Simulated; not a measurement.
## GeCl2 (model cell, started as rutile), mode at Γ of 100.9i cm⁻¹, pattern of space group no. 31: energy from the parent against largest atomic shift, fitted and tested on a withheld row

System: GeCl2 (model cell, started as rutile), mode at Γ of 100.9i cm⁻¹, pattern of space group no. 31, 2 Ge and 4 Cl in the cell. Cell as run: a = 6.321, b = 6.321, c = 3.945 Å, angles 90.0, 90.0, 90.0°, 6 atoms. From the study “GeCl2 (model cell, started as rutile): following an unstable mode”.

Method: DFT r2SCAN, scalar-relativistic, plane waves, PAW. Settings shared by all rows: cutoff 500 eV. Each path keeps the symmetry of its pattern, so a lower phase may lie along a pattern not tried. The starting cell was built on a prototype and not taken from a measurement, so the phase need not exist.

The table, with one value held back:

```tsv
largest atomic shift (Å)	energy from the parent (meV/atom)
0	0.00
0.04	-1.06
0.08	?
0.14	-8.17
0.22	-1.46
0.32	71.50
```

What energy from the parent should the row at largest atomic shift = 0.08 Å hold? Fit a suitable law to the other rows.

**Law.** Measured from the parent, where it is zero, the energy is expanded in even powers of the amplitude, as for a mode whose two signs are alike. In symbols, E = c2 u² + c4 u⁴ + c6 u⁶, with energy from the parent in meV/atom.

**Fit.** Least squares on 4 rows gives c2 = -679.398, c4 = 13378.6 and c6 = 731.417.

```tsv
largest atomic shift (Å)	computed	fit	computed − fit
0.04	-1.06	-1.053	-0.007
0.14	-8.17	-8.171	0.001
0.22	-1.46	-1.460	0.000
0.32	71.50	71.500	0.000
```

The quadratic term is negative, so the parent is unstable along this mode; the fit's minimum lies at u = 0.159 Å, 8.61 meV/atom down.

**Prediction.** At largest atomic shift = 0.08 Å the law predicts -3.800 meV/atom. The computed value is -3.82 meV/atom, 0.020 below the prediction. The row lies between fitted rows, so this is an interpolation.

Wall times in the study that this comes from, which may hold more runs than are used here (GeCl2, cutoff 500 eV), all on 8 threads of Arm Neoverse N1, shared host:

| run | level | atoms | k-mesh | q-mesh | runs | wall time |
| --- | --- | --- | --- | --- | --- | --- |
| SCF | r2SCAN | 6 | 4×4×4 | – | 1 | 3.2 s |
| cell relaxation | r2SCAN | 6 | 4×4×6 | – | 1 | 19 s |
| SCF | r2SCAN, spin-orbit | 6 | 4×4×6 | – | 1 | 23 s |
| cell relaxation | r2SCAN | 6 | 4×4×8 | – | 1 | 14 s |
| DFPT phonons | r2SCAN | 6 | 4×4×8 | – | 1 | 4.4 min |
| DFPT phonons | r2SCAN | 6 | 4×4×8 | 1×1×2 | 1 | 4.8 min |
| SCF | r2SCAN | 12 | 4×4×4 | – | 21 | 11 to 21 s each |
| cell relaxation | r2SCAN | 12 | 4×4×4 | – | 3 | 1.9 to 2.9 min each |
| SCF | r2SCAN | 6 | 4×4×8 | – | 7 | 4.6 to 12 s each |

[Logs are printed without paths, hosts, clocks, repeated set-up lines and the standing remarks that a program may print on its own settings, such as how far it seeks lower states.]

[Hosts, paths, dates, database ids (printed as entryN), source tags and the programs' standing remarks are cut or masked in the printed files.]
